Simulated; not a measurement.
## Hf2CCl2 MXene under honeycomb MgO, AA: dipole of the cell against applied field, fitted and tested on a withheld row

System: Hf2CCl2 MXene under honeycomb MgO, AA, 2 Cl, 2 Hf, 1 C, 1 O and 1 Mg in the cell. Cell as run: a = 3.348, b = 3.348, c = 27.348 Å, angles 90.0, 90.0, 120.0°, 7 atoms. From the study “Stack of Hf2CCl2 MXene under honeycomb MgO, unshifted in a perpendicular field”.

Method: plane-wave DFT, PBE-D3(BJ), built-in PAW; response to a field along the normal, atoms held. The program's warnings: vacuum below Fermi and xc potential rough in thin density. There is no gap over 0.03 eV, with or without the field. The main runs have no spin polarisation; a magnetic state could lie lower and would change these results. Spin-orbit coupling is left out, which matters for the bands of elements this heavy.

The table, with one value held back:

| applied field (V/Å) | dipole of the cell (e·Å) |
| --- | --- |
| -0.2 | -0.1029 |
| -0.1 | -0.0513 |
| 0 | 0.0004 |
| 0.1 | ? |
| 0.2 | 0.1038 |
| 0.35 | 0.1817 |

Q: Fit the rows given and predict the dipole of the cell at applied field = 0.1 V/Å.

**Law.** In a weak field the induced dipole is proportional to the field, so the points should lie on a straight line whose intercept is the permanent dipole. In symbols, p = c0 + c1 F, with dipole of the cell in e·Å.

**Fit.** Least squares on 5 rows: the means are 0.05 for F and 0.02634 for the value; the sums about the means are Sxx = 0.2 and Sxy = 0.10348. So c1 = Sxy/Sxx = 0.5174 and c0 = 0.02634 − c1 × 0.05 = 4.7000e-4.

| applied field (V/Å) | computed | fit | computed − fit |
| --- | --- | --- | --- |
| -0.2 | -0.1029 | -0.10301 | 0.00011 |
| -0.1 | -0.0513 | -0.05127 | -0.00003 |
| 0 | 0.0004 | 0.00047 | -0.00007 |
| 0.2 | 0.1038 | 0.10395 | -0.00015 |
| 0.35 | 0.1817 | 0.18156 | 0.00014 |

The slope, 0.517 e Å²/V, is the response of the cell; times 14.40 eV Å it is a polarisability volume α of 7.45 Å³. Over the cell's area of 9.708 Å², 4πα/A = 9.64 Å, which in a slab model is d (1 − 1/ε).

**Prediction.** At applied field = 0.1 V/Å the law predicts 0.05221 e·Å. The computed value is 0.0520 e·Å, 0.00021 below the prediction (0.4 % of it). The row lies between fitted rows, so this is an interpolation. The miss is 1.9 times the rms residual of the fit, 0.00011.

Wall times in the study that this comes from, which may hold more runs than are used here (PBE-D3(BJ), Hf2MgCCl2O, 7 atoms, k-mesh 18×18×1, cutoff 420 eV), all on 2 threads of Intel Xeon Platinum 8375C at 2.90GHz (Ice Lake), shared host:

| run | runs | wall time |
| --- | --- | --- |
| SCF, bands and DOS | 2 | 58 to 82 s each |
| SCF and bands | 4 | 44 to 47 s each |

[Hosts, paths, dates, database ids (printed as entryN), source tags and the programs' standing remarks are cut or masked in the printed files.]

[Maps of the electrostatic potential energy from the program leave out the sawtooth potential of an applied field or a dipole correction, so their vacuum need not be flat; planar profiles and work functions include it.]
